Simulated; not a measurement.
# Mo(100) / 5.0 Å / 7 layers Ta(100) / 4.5 Å / Mo(100): current against voltage

How does Mo(100) / 5.0 Å / 7 layers Ta(100) / 4.5 Å / Mo(100) conduct as the bias rises, and where does the voltage fall?

Calculated with an electronic-structure code; plane-wave DFT, PBE, PAW files; density and current solved under bias between two reservoirs (Landauer), atoms on ideal sites.

**1. The starting structure**

The cell holds 37 atoms: 30 Mo and 7 Ta. Cell: a = 3.147 Å, b = 3.147 Å, c = 78.469 Å, α = 90.0°, β = 90.0°, γ = 90.0°. It derives from Mo and Ta. Regions: left lead, 15 atoms (15 Mo); right lead, 15 atoms (15 Mo); film, 7 atoms (7 Ta). Vacuum lies along c.

**2. With a voltage probe of 100 meV**

The density is solved on a 6×6 mesh with one point along the slab's normal, since vacuum closes the cell; the transmission takes a finer 12×12 mesh, because tunnelling weighs small parts of the zone. The current is taken at 300 K, and the energy step of 0.036 eV resolves that Fermi function; the density is filled with the wider smearing of 0.1 eV, which the coarser mesh needs. The outer part of each lead acts as a reservoir. The middle film gets a voltage probe: a level width of 0.1 eV and a Fermi level of its own, at which no net current enters it.

Input file input.yaml:

```yaml
crystal:
  lattice:
    - [3.147, 0.0, 0.0]
    - [0.0, 3.147, 0.0]
    - [0.0, 0.0, 78.4693859697]
  atoms:
    - { symbol: Mo, position: [0.0, 0.0, 0.0892067641] }
    - { symbol: Mo, position: [0.5, 0.5, 0.1092591702] }
    - { symbol: Mo, position: [0.0, 0.0, 0.1293115764] }
    - { symbol: Mo, position: [0.5, 0.5, 0.1493639826] }
    - { symbol: Mo, position: [0.0, 0.0, 0.1694163888] }
    - { symbol: Mo, position: [0.5, 0.5, 0.1894687949] }
    - { symbol: Mo, position: [0.0, 0.0, 0.2095212011] }
    - { symbol: Mo, position: [0.5, 0.5, 0.2295736073] }
    - { symbol: Mo, position: [0.0, 0.0, 0.2496260135] }
    - { symbol: Mo, position: [0.5, 0.5, 0.2696784197] }
    - { symbol: Mo, position: [0.0, 0.0, 0.2897308258] }
    - { symbol: Mo, position: [0.5, 0.5, 0.309783232] }
    - { symbol: Mo, position: [0.0, 0.0, 0.3298356382] }
    - { symbol: Mo, position: [0.5, 0.5, 0.3498880444] }
    - { symbol: Mo, position: [0.0, 0.0, 0.3699404505] }
    - { symbol: Ta, position: [0.5, 0.5, 0.4336595677] }
    - { symbol: Ta, position: [0.0, 0.0, 0.4568350304] }
    - { symbol: Ta, position: [0.5, 0.5, 0.4800104932] }
    - { symbol: Ta, position: [0.0, 0.0, 0.5031859559] }
    - { symbol: Ta, position: [0.5, 0.5, 0.5263614186] }
    - { symbol: Ta, position: [0.0, 0.0, 0.5495368813] }
    - { symbol: Ta, position: [0.5, 0.5, 0.572712344] }
    - { symbol: Mo, position: [0.0, 0.0, 0.6300595495] }
    - { symbol: Mo, position: [0.5, 0.5, 0.6501119556] }
    - { symbol: Mo, position: [0.0, 0.0, 0.6701643618] }
    - { symbol: Mo, position: [0.5, 0.5, 0.690216768] }
    - { symbol: Mo, position: [0.0, 0.0, 0.7102691742] }
    - { symbol: Mo, position: [0.5, 0.5, 0.7303215803] }
    - { symbol: Mo, position: [0.0, 0.0, 0.7503739865] }
    - { symbol: Mo, position: [0.5, 0.5, 0.7704263927] }
    - { symbol: Mo, position: [0.0, 0.0, 0.7904787989] }
    - { symbol: Mo, position: [0.5, 0.5, 0.8105312051] }
    - { symbol: Mo, position: [0.0, 0.0, 0.8305836112] }
    - { symbol: Mo, position: [0.5, 0.5, 0.8506360174] }
    - { symbol: Mo, position: [0.0, 0.0, 0.8706884236] }
    - { symbol: Mo, position: [0.5, 0.5, 0.8907408298] }
    - { symbol: Mo, position: [0.0, 0.0, 0.9107932359] }
kpoints:
  mp_grid: { grid: [6, 6, 1] }
hamiltonian:
  xc: pbe
scf:
  occupations: { method: fermi_dirac, width: 0.1 }
  max_iter: 80
output:
  current_voltage:
    leads: [[6, 8], [28, 30]]
    bias: [0.5]
    kmesh: [12, 12]
    de: 0.036
    electrode_ends: [14, 22]
    voltage_probe: { sites: [15, 21], broadening: 0.1 }
  write_potential: true
  write_density: true
  volumetric_format: npy
```

Run with:

```sh
$ dft run input.yaml --threads 8 --pin off --max-ram 15360MiB --backend cpu --events-out ev --progress --plain --runs-dir out
```

Numbers of over 12 decimals in the logs are rounded to 6 here.

Output:

```text
Engine: dft, aarch64-unknown-linux-gnu
Pseudopotentials: kind: paw
Pseudopotential: Mo, paw, valence charge 14, recommended cutoff 420 eV (normal), Mo.paw
Pseudopotential: Ta, paw, valence charge 13, recommended cutoff 420 eV (normal), Ta.paw
Functional definition: PBE
  parameter kappa = 0.804
  parameter beta = 0.066725
  exchange = pbe_x(kappa = kappa, mu = beta*pi^2/3)
  correlation = pbe_c(beta = beta)
Crystal: 37 atoms, lattice volume = 777.130 Å³
Basis set: ecut = 420 eV, 15311 PW (Γ)
Bands: 307, of which v1, the nominal top of the filled ones, is band 256 counted from 1 (255 counted from 0)
Symmetry: 8 space group operations
Space group: P4mm (ITA 99), of the structure as read, at distance tolerance 9.2e-5 Å
k-points: 10 of 36
Non-local potential: Mo, projectors of the file, l = 0: 3, l = 1: 2, l = 2: 2, l = 3: 1
Non-local potential: Ta, projectors of the file, l = 0: 3, l = 1: 2, l = 2: 2, l = 3: 1
PAW form: soft (Blöchl's): semilocal exchange-correlation on the pseudo side does not see the compensation charge
PAW one-centre angular grid: Mo, 590 points (default); XC on 64 Gauss nodes
PAW one-centre angular grid: Ta, 590 points (default); XC on 64 Gauss nodes
Initial density: superposition of atomic densities (neutral atoms: chi_scale 0, normalization atom), corrected by the library's trained network
Initial wavefunctions: pseudopotential atomic-orbital guess
Functional: x = pbe(κ = 0.804, μ = 0.219515), c = pbe(β = 0.066725)
SCF iter   1: F=—  HF=-218195.686716 eV  |F-HF|=—  |Δ(HF+E_count)|=         —  Δρ=1.25e-2  dr2=2.03e2  ethr=1.77e-3  ⟨swp⟩=7.3  Hψ=13118  notcnv=0
preconditioner: auto → LDOS  [metal: Δε(μ)=0.038 eV  Ē_g=3.949 eV  σ=0.100 eV  W_gap=0.09  n_scr=218 (ndim 8)  ℏωp=19.5 eV  f_vac=0.179  D(μ)=26.20/eV (n_scr^D=208)  β→1.0]
SCF iter   2: F=—  HF=-218195.391745 eV  |F-HF|=—  |Δ(HF+E_count)|=   2.95e-1  Δρ=1.07e-2  dr2=1.40e2  ethr=1.77e-3  ⟨swp⟩=3.3  Hψ=4224  notcnv=0
SCF iter   3: F=—  HF=-218194.956273 eV  |F-HF|=—  |Δ(HF+E_count)|=   4.35e-1  Δρ=1.69e-3  dr2=3.15e0  ethr=1.77e-3  ⟨swp⟩=2.2  Hψ=4786  notcnv=0
SCF iter   4: F=—  HF=-218194.948512 eV  |F-HF|=—  |Δ(HF+E_count)|=   7.76e-3  Δρ=7.26e-4  dr2=2.07e-2  ethr=6.16e-4  ⟨swp⟩=1.3  Hψ=3165  notcnv=0
SCF iter   5: F=—  HF=-218194.944240 eV  |F-HF|=—  |Δ(HF+E_count)|=   4.27e-3  Δρ=1.91e-4  dr2=1.61e-2  ethr=4.06e-6  ⟨swp⟩=2.2  Hψ=4317  notcnv=0
SCF iter   6: F=—  HF=-218194.944261 eV  |F-HF|=—  |Δ(HF+E_count)|=   2.03e-5  Δρ=8.46e-5  dr2=1.55e-3  ethr=3.14e-6  ⟨swp⟩=1.4  Hψ=3076  notcnv=0
SCF iter   7: F=—  HF=-218194.944275 eV  |F-HF|=—  |Δ(HF+E_count)|=   1.47e-5  Δρ=2.04e-5  dr2=8.07e-5  ethr=3.04e-7  ⟨swp⟩=1.9  Hψ=3529  notcnv=0
SCF iter   8: F=—  HF=-218194.945712 eV  |F-HF|=—  |Δ(HF+E_count)|=   1.44e-3  Δρ=9.22e-6  dr2=3.03e-6  ethr=1.58e-8  ⟨swp⟩=2.0  Hψ=3923  notcnv=0
SCF iter   9: F=—  HF=-218194.945712 eV  |F-HF|=—  |Δ(HF+E_count)|=   5.67e-8  Δρ=5.04e-6  dr2=7.88e-7  ethr=5.92e-10  ⟨swp⟩=2.9  Hψ=4571  notcnv=0
SCF iter  10: F=—  HF=-218194.945712 eV  |F-HF|=—  |Δ(HF+E_count)|=   1.43e-8  Δρ=2.14e-6  dr2=2.13e-7  ethr=1.54e-10  ⟨swp⟩=2.5  Hψ=4483  notcnv=0
SCF iter  11: F=-218194.945712 eV  HF=-218194.945712 eV  |F-HF|=1.09e-8  |Δ(HF+E_count)|=   6.40e-9  Δρ=6.60e-7  dr2=1.57e-8  ethr=1.96e-11  ⟨swp⟩=8.5  Hψ=7272  notcnv=0
SCF 1 converged in 11 iterations: F = -218194.945712 eV  dr2 = 1.57e-8
  greatest PAW one-centre occupation: 0.999 electrons in one spin orbital (limit 2), on the Ta atom at site 19 (counted from 0), in its partial waves of l = 0
bias +0 V, iteration  1: dr2 4.92e-2 eV, mean Fermi level 14.9374 eV
bias +0 V, iteration  2: dr2 1.66e-3 eV, mean Fermi level 14.9384 eV
bias +0 V, iteration  3: dr2 6.33e-4 eV, mean Fermi level 14.9387 eV
bias +0 V, iteration  4: dr2 2.36e-5 eV, mean Fermi level 14.9389 eV
bias +0 V, iteration  5: dr2 2.13e-6 eV, mean Fermi level 14.9391 eV
bias +0 V, iteration  6: dr2 3.42e-7 eV, mean Fermi level 14.9392 eV
bias +0 V, iteration  7: dr2 6.17e-8 eV, mean Fermi level 14.9393 eV
transmission: 194 of 1932 steps passed
transmission: 387 of 1932 steps passed
[...]
transmission: 1932 of 1932 steps passed
bias +0.5 V, iteration  1: dr2 7.62e2 eV, mean Fermi level 14.9400 eV
bias +0.5 V, iteration  2: dr2 5.09e1 eV, mean Fermi level 14.9492 eV
bias +0.5 V, iteration  3: dr2 4.89e0 eV, mean Fermi level 14.9484 eV
bias +0.5 V, iteration  4: dr2 1.83e-1 eV, mean Fermi level 14.9487 eV
bias +0.5 V, iteration  5: dr2 1.10e-2 eV, mean Fermi level 14.9487 eV
bias +0.5 V, iteration  6: dr2 1.19e-3 eV, mean Fermi level 14.9490 eV
bias +0.5 V, iteration  7: dr2 2.53e-4 eV, mean Fermi level 14.9491 eV
bias +0.5 V, iteration  8: dr2 1.78e-5 eV, mean Fermi level 14.9491 eV
bias +0.5 V, iteration  9: dr2 6.00e-6 eV, mean Fermi level 14.9491 eV
bias +0.5 V, iteration 10: dr2 5.22e-7 eV, mean Fermi level 14.9491 eV
bias +0.5 V, iteration 11: dr2 1.15e-7 eV, mean Fermi level 14.9492 eV
bias +0.5 V, iteration 12: dr2 1.85e-8 eV, mean Fermi level 14.9492 eV
transmission: 196 of 1960 steps passed
transmission: 392 of 1960 steps passed
[...]
transmission: 1960 of 1960 steps passed
bias +0.5 V, iteration  1: dr2 3.97e-1 eV, mean Fermi level 14.9457 eV
bias +0.5 V, iteration  2: dr2 6.16e-2 eV, mean Fermi level 14.9455 eV
bias +0.5 V, iteration  3: dr2 2.14e-3 eV, mean Fermi level 14.9457 eV
bias +0.5 V, iteration  4: dr2 1.77e-4 eV, mean Fermi level 14.9456 eV
bias +0.5 V, iteration  5: dr2 2.07e-5 eV, mean Fermi level 14.9456 eV
bias +0.5 V, iteration  6: dr2 2.17e-6 eV, mean Fermi level 14.9456 eV
bias +0.5 V, iteration  7: dr2 1.54e-7 eV, mean Fermi level 14.9456 eV
bias +0.5 V, iteration  8: dr2 2.94e-8 eV, mean Fermi level 14.9456 eV
transmission: 196 of 1960 steps passed
transmission: 392 of 1960 steps passed
[...]
transmission: 1960 of 1960 steps passed
bias +0.5 V, iteration  1: dr2 1.13e-1 eV, mean Fermi level 14.9474 eV
bias +0.5 V, iteration  2: dr2 1.93e-2 eV, mean Fermi level 14.9476 eV
bias +0.5 V, iteration  3: dr2 2.18e-4 eV, mean Fermi level 14.9474 eV
bias +0.5 V, iteration  4: dr2 5.38e-5 eV, mean Fermi level 14.9475 eV
bias +0.5 V, iteration  5: dr2 7.24e-6 eV, mean Fermi level 14.9475 eV
bias +0.5 V, iteration  6: dr2 6.18e-7 eV, mean Fermi level 14.9475 eV
bias +0.5 V, iteration  7: dr2 4.06e-8 eV, mean Fermi level 14.9475 eV
transmission: 196 of 1960 steps passed
transmission: 392 of 1960 steps passed
[...]
transmission: 1960 of 1960 steps passed
WARN: The output density's exchange-correlation potential varies sharply where the density is thin. Do not read a vacuum level from v_tot or v_xc, or from such a field of the output density. On a cell that repeats whose density bears no net charge and no dipole along the vacuum's axis use v_es (v_loc + v_h of the components); under efield.dipole_correction with no amplitude use v_es + v_field, which holds any externa [...]
SCF converged after 11 iterations
Free energy (F): -218194.945712 eV
Harris-Foulkes:  -218194.945712 eV  (|F-HF|=1.09e-8)
Internal energy: -218193.946448 eV  (E = F + TS)
E sigma→0 (E₀):  -218194.446080 eV
Entropy (-TS):   -0.999263 eV (-27.007 meV/atom)
Fermi energy:    14.939386 eV
--- Per-component energies (eV) ---
  E_band       = -5288.236235
  E_kinetic    = 15763.737463
  E_local      = -520766.675765  (includes V_loc(G=0)·N_el)
  E_nonlocal   = 4389.186264
  E_hartree    = 254355.423834
  E_xc         = -7018.731537
  E_vxc        = -8278.007475  (∫ρ·V_xc dr)
  E_paw        = -154813.106340  (= ΣΔE_a)
  E_vpaw       = -5107.347439  (= ΣTr[D̂ρ^β])
  E_aug_tail   = 0.002198  (compensation charges beyond the density's cutoff)
  E_ewald      = 189896.217434
  E_smearing   = -0.999263  (= −TS)
  E_closure    = 0.000000  (closes the sum)
  Σ components = -218194.945712   (vs F -218194.945712, Δ=0.00e0)
--- Band table (eV; the first three rows and the last of 10) ---
  k-point 0: bands = [... 252 lower, 14.5601, 14.5601, 14.6163, 14.6173, 14.8680, 14.8685, 14.9903, 14.9903, ... 47 higher]
  k-point 1: bands = [... 252 lower, 14.8329, 15.0178, 15.0179, 15.0899, 15.1103, 15.1316, 15.1566, 15.1567, ... 47 higher]
  k-point 2: bands = [... 252 lower, 14.7317, 14.7324, 14.7449, 14.7472, 14.7546, 14.8792, 14.9180, 15.0402, ... 47 higher]
  k-point 9: bands = [... 252 lower, 16.1521, 16.4872, 16.4872, 16.4980, 16.5022, 16.6546, 16.6550, 16.6579, ... 47 higher]
--- Current–voltage curve ---
  leads      : [6, 8] from 7.00 to 29.03 and [28, 30] from 49.44 to 71.47 Å, reservoirs outside 21.02 and 57.45
  electrodes : end at 29.03 and 49.44 Å
  density    : 472 bands, filled at a thermal energy of 1.000e-1 eV; current at 300 K
  bias (V)   current (A)   every other point   every other energy   edges, levels   drop (V)   electrons moved   misfit (meV)   iterations
        +0      0.0000e0            0.0000e0             0.0000e0        0.0000e0     +0.000            0.00e0           40.1   7
      +0.5     2.4376e-6           2.8854e-6            2.4401e-6       6.9167e-9     +0.466           4.15e-3           44.6   27
  At 0 V the conductance is 4.9950e-6 S, 5.0436e13 S/m².
```

Elapsed: 39 min, on 8 threads of Arm Neoverse N1, shared host; peak memory 10 GiB; 3.8 h of CPU time.

This step gave:

```yaml
free_energy: -218194.9457 eV
energy_at_zero_smearing: -218194.4461 eV
fermi_energy: 14.94 eV
conductance_at_0_v: 5.04e13 S/m²
conductance_at_0_v_per_cell: 0.06447 G₀
current_at_0p5_v: 2.44e-6 A
voltage_drop_at_0p5_v: 0.4664 V
cell_area: 9.904 Å²
i_v_at_the_lowest_positive_bias_per_cell: 0.06292 G₀
```

Cell area 9.904 Å². Table of current through one cell, I by bias:

```csv
bias (V),"current through one cell, I (μA)"
0.000,0
0.500,2.44
```

Curves for up to five of the biases; the window between the two Fermi levels is ±V/2. The transmission per spin, zone mean by energy, zero at the mean Fermi level; read off at these points:

```
energy (eV)      0 V    0.5 V
     -0.540        -  0.00123
     -0.504        -  0.00130
     -0.468        -  0.00147
     -0.432        -  0.00142
     -0.396        -  0.00116
     -0.360        -  0.00133
     -0.324        -  0.00518
     -0.288  0.00482  0.00194
     -0.252  0.00570  0.00431
     -0.216  0.00670  0.00744
     -0.180  0.00812  0.00790
     -0.144  0.00892  0.00857
     -0.108  0.00872  0.00811
     -0.072  0.00784  0.00737
     -0.036  0.00858  0.00728
      0.000  0.00976  0.00693
      0.036   0.0121  0.00711
      0.072   0.0161  0.00731
      0.108  0.00851  0.00790
      0.144  0.00536  0.00905
      0.180  0.00845   0.0105
      0.216  0.00958   0.0115
      0.252   0.0104   0.0117
      0.288   0.0109   0.0116
      0.324        -   0.0117
      0.360        -   0.0104
      0.396        -   0.0117
      0.432        -   0.0123
      0.468        -   0.0136
      0.504        -   0.0150
      0.540        -   0.0156
```

The open channels of the leads at 0 V, zone mean by energy, zero at the Fermi level:

| energy (eV) | channels left | channels right |
| --- | --- | --- |
| -0.288 | 1.68 | 1.68 |
| -0.252 | 1.60 | 1.60 |
| -0.216 | 1.62 | 1.62 |
| -0.180 | 1.62 | 1.62 |
| -0.144 | 1.62 | 1.62 |
| -0.108 | 1.62 | 1.62 |
| -0.072 | 1.51 | 1.51 |
| -0.036 | 1.49 | 1.49 |
| 0.000 | 1.49 | 1.49 |
| 0.036 | 1.54 | 1.54 |
| 0.072 | 1.54 | 1.54 |
| 0.108 | 1.51 | 1.51 |
| 0.144 | 1.40 | 1.40 |
| 0.180 | 1.79 | 1.79 |
| 0.216 | 2.01 | 2.01 |
| 0.252 | 2.04 | 2.04 |
| 0.288 | 2.04 | 2.04 |

The Hartree potential energy less that at 0 V, planar mean, 0.5 V by z:

```csv
z (Å),"Hartree potential energy less that at 0 V, planar mean, 0.5 V (eV)"
2,0.113
4,0.214
6,0.264
8,0.258
10,0.258
12,0.257
14,0.254
16,0.253
18,0.250
20,0.247
22,0.244
24,0.237
26,0.229
28,0.217
30,0.204
32,0.0700
34,-0.0127
36,-0.0159
38,-0.0369
40,-0.0494
42,-0.0487
44,-0.0564
46,-0.0779
48,-0.167
50,-0.214
52,-0.212
54,-0.219
56,-0.221
58,-0.221
60,-0.229
62,-0.232
64,-0.237
66,-0.240
68,-0.242
70,-0.242
72,-0.244
74,-0.217
76,-0.120
78,-0.0155
```

The biased cycles converged, and the potential of a lead differs from one period to the next by at most 45 meV, within some hundredths of an eV as wanted.

By hand: at 0.5 V the transmission averages 0.00823 per spin between −V/2 and V/2, so I ≈ G0 T V = 7.748×10⁻⁵ S × 0.00823 × 0.5 V = 3.2e-7 A, against 2.4e-6 A from the program's sum. The listed transmission is the coherent part alone; the rest of the current passes by way of the voltage probe.

[end of part 1 of 2]

[Logs are printed without paths, hosts, clocks, repeated set-up lines and the standing remarks that a program may print on its own settings, such as how far it seeks lower states.]

[Hosts, paths, dates, database ids (printed as entryN), source tags and the programs' standing remarks are cut or masked in the printed files.]
